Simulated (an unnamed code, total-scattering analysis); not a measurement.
# Assigning the peaks of a pair distribution function

The sample: MgCl2 (Mg 33.3, Cl 66.7 atom %) at 1050 K, fixed volume (mean pressure 0.6 GPa), ρ₀ = 0.0317 Å⁻³. The data come from ab initio molecular dynamics with the unnamed code (PBE, plane waves, PAW set soft_1, Langevin thermostat, no spin, fixed volume). The average runs over 3.9 ps of 123 atoms, so shells between rare elements are rough. Mean temperature 1031 K, largest m.s.d. 3.60 Å², energy drift -8 meV an atom (last third less first, no steady trend), Langevin friction 10 ps⁻¹; the first quarter of the run is discarded. Preparation: a classical melt of SiO2 with the elements renamed and the cell rescaled, then 2.4 ps at 1560 K with a cheaper basis and a friction of 10 ps⁻¹ (mean temperature of the first stage 1586 K), too short to forget the start in full. It is a liquid.

The totals are in Faber–Ziman form. Below 4 Å⁻¹ the partials are summed on the cell's own reciprocal vectors (from 0.40 Å⁻¹) and folded with a Gaussian of σ = 0.09 Å⁻¹; above it they are transforms of g(r) out to 10.7 Å, tapered over the last 40 %. The fold lowers sharp peaks, and with so few vectors their positions are good to about 0.1 Å⁻¹. X-rays take neutral-atom form factors, neutrons coherent lengths (Mg 5.375, Cl 9.5792 fm). G(r) = 4πrρ₀[g(r) − 1] carries the resolution of a Lorch-windowed transform up to 20 Å⁻¹. The patterns are simulated, not measured. The cell is small: beyond half the box only the part of each shell inside it is counted, and low-Q values rest on few vectors.

| Q (Å⁻¹) | X-ray | neutron |
| --- | --- | --- |
| 0.6 | 0.14 | 0.11 |
| 0.9 | 0.43 | 0.36 |
| 1.2 | 0.42 | 0.35 |
| 1.5 | 0.44 | 0.39 |
| 1.8 | 0.79 | 0.84 |
| 2.1 | 1.20 | 1.34 |
| 2.4 | 0.90 | 0.92 |
| 2.7 | 0.89 | 0.85 |
| 3.0 | 1.02 | 0.96 |
| 3.3 | 1.22 | 1.17 |
| 3.6 | 1.25 | 1.25 |
| 3.9 | 1.08 | 1.10 |
| 4.2 | 0.88 | 0.90 |
| 4.5 | 0.79 | 0.81 |
| 4.8 | 0.84 | 0.85 |
| 5.1 | 0.95 | 0.96 |
| 5.4 | 1.07 | 1.06 |
| 5.7 | 1.13 | 1.12 |
| 6.0 | 1.11 | 1.10 |
| 6.3 | 1.03 | 1.03 |
| 6.6 | 0.97 | 0.97 |
| 6.9 | 0.93 | 0.94 |
| 7.2 | 0.94 | 0.94 |
| 7.5 | 0.96 | 0.97 |
| 7.8 | 1.00 | 1.00 |
| 8.1 | 1.03 | 1.03 |
| 8.4 | 1.04 | 1.04 |
| 8.7 | 1.03 | 1.03 |
| 9.0 | 1.01 | 1.01 |
| 9.3 | 0.99 | 0.99 |
| 9.6 | 0.98 | 0.98 |
| 9.9 | 0.97 | 0.97 |
| 10.2 | 0.98 | 0.98 |
| 10.5 | 1.00 | 1.00 |
| 10.8 | 1.01 | 1.01 |
| 11.1 | 1.02 | 1.02 |
| 11.4 | 1.02 | 1.02 |
| 11.7 | 1.01 | 1.01 |
| 12.0 | 1.00 | 1.00 |

G(r):

```
r (Å)  X-ray  neutron
  1.0  -0.39    -0.40
  1.1  -0.43    -0.44
  1.2  -0.47    -0.48
  1.3  -0.52    -0.52
  1.4  -0.56    -0.56
  1.5  -0.61    -0.60
  1.6  -0.67    -0.64
  1.7  -0.73    -0.68
  1.8  -0.76    -0.71
  1.9  -0.78    -0.76
  2.0  -0.71    -0.74
  2.1  -0.41    -0.49
  2.2   0.21     0.07
  2.3   0.86     0.68
  2.4   1.08     0.88
  2.5   0.79     0.58
  2.6   0.23     0.04
  2.7  -0.28    -0.43
  2.8  -0.62    -0.70
  2.9  -0.79    -0.82
  3.0  -0.80    -0.79
  3.1  -0.67    -0.62
  3.2  -0.42    -0.35
  3.3  -0.12    -0.03
  3.4   0.18     0.30
  3.5   0.41     0.54
  3.6   0.52     0.67
  3.7   0.57     0.72
  3.8   0.56     0.71
  3.9   0.51     0.63
  4.0   0.42     0.52
  4.1   0.32     0.39
  4.2   0.21     0.25
  4.3   0.10     0.12
  4.4   0.00     0.00
  4.5  -0.10    -0.12
  4.6  -0.19    -0.22
  4.7  -0.26    -0.30
  4.8  -0.30    -0.34
  4.9  -0.32    -0.36
  5.0  -0.34    -0.38
  5.1  -0.34    -0.38
  5.2  -0.31    -0.35
  5.3  -0.25    -0.30
  5.4  -0.19    -0.25
  5.5  -0.14    -0.20
  5.6  -0.09    -0.15
  5.7  -0.06    -0.12
  5.8  -0.03    -0.09
  5.9  -0.02    -0.07
  6.0  -0.01    -0.04
```

**Question.** Which pairs make the maxima of G(r) below 4.5 Å, and what can the data say of the number of neighbours?

Each pair enters with the weight ci cj fi fj (2 − δij)/⟨f⟩², taking f = Z for X-rays at Q = 0: Cl–Cl 0.55 / 0.61; Mg–Cl 0.39 / 0.34; Mg–Mg 0.07 / 0.05 (X-ray / neutron).

| radiation | maximum (Å) | G (Å⁻²) | pairs that make it (share of the curvature of G, each pair at the same resolution) |
| --- | --- | --- | --- |
| X-ray | 2.39 | 1.09 | Mg–Cl 100 % |
| X-ray | 3.74 | 0.57 | Cl–Cl 96 % |
| neutron | 2.39 | 0.89 | Mg–Cl 100 % |
| neutron | 3.73 | 0.73 | Cl–Cl 97 % |

Where a peak stands clear its area gives a rough count; most overlap. The maxima can be assigned, but 2 totals can't separate 3 partials, so the counts below come from the model itself.

From the coordinates:

| pair | first peak (Å) | g there | first minimum (Å) | g there | neighbours |
| --- | --- | --- | --- | --- | --- |
| Mg–Cl | 2.36 | 6.8 | 3.40 | 0.28 | 4.5 Cl per Mg, 2.3 Mg per Cl |
| Cl–Cl | 3.55 | 2.2 | 5.16 | 0.63 | 11.7 |
| Mg–Mg | 4.43 | 1.6 | 5.16 | 0.68 | 5.2 |

Bonded neighbours (only these pairs count: cutoffs Mg–Cl 3.4 Å): Mg: 3 0.5 %, 4 51 %, 5 42 %, 6 6.0 %; Cl: 2 74 %, 3 24 %, 4 1.7 %. For Mg–Cl g doesn't fall to zero at the cutoff, so those shares hang on where it is put. Cl–Mg–Cl peak at 92° and Mg–Cl–Mg peak at 116°. These counts come from 15 frames.

Unlike atoms are nearest: the pair functions peak at 2.36 Å (Mg–Cl) and 3.55 Å (Cl–Cl). The ratio of these peaks, 1.51 (±0.04), compares with 1.73 for a triangle, 1.63 for a tetrahedron and 1.41 for an octahedron, and Mg has 4.5 anions.

Measured cost of this study's runs, whether or not they are used above (unnamed code, PBE, MgCl2, 123 atoms, k-mesh 1×1×1), all on 1 × NVIDIA GB200 (shared by up to 2 runs) with 16 threads of Arm Neoverse V2, shared host:

| run | cutoff | wall time |
| --- | --- | --- |
| dynamics of 975 steps | 320 eV | 7.6 min |
| dynamics of 2049 steps | 420 eV | 22 min |

[Logs are printed without paths, hosts, clocks, repeated set-up lines and the standing remarks that a program may print on its own settings, such as how far it seeks lower states.]
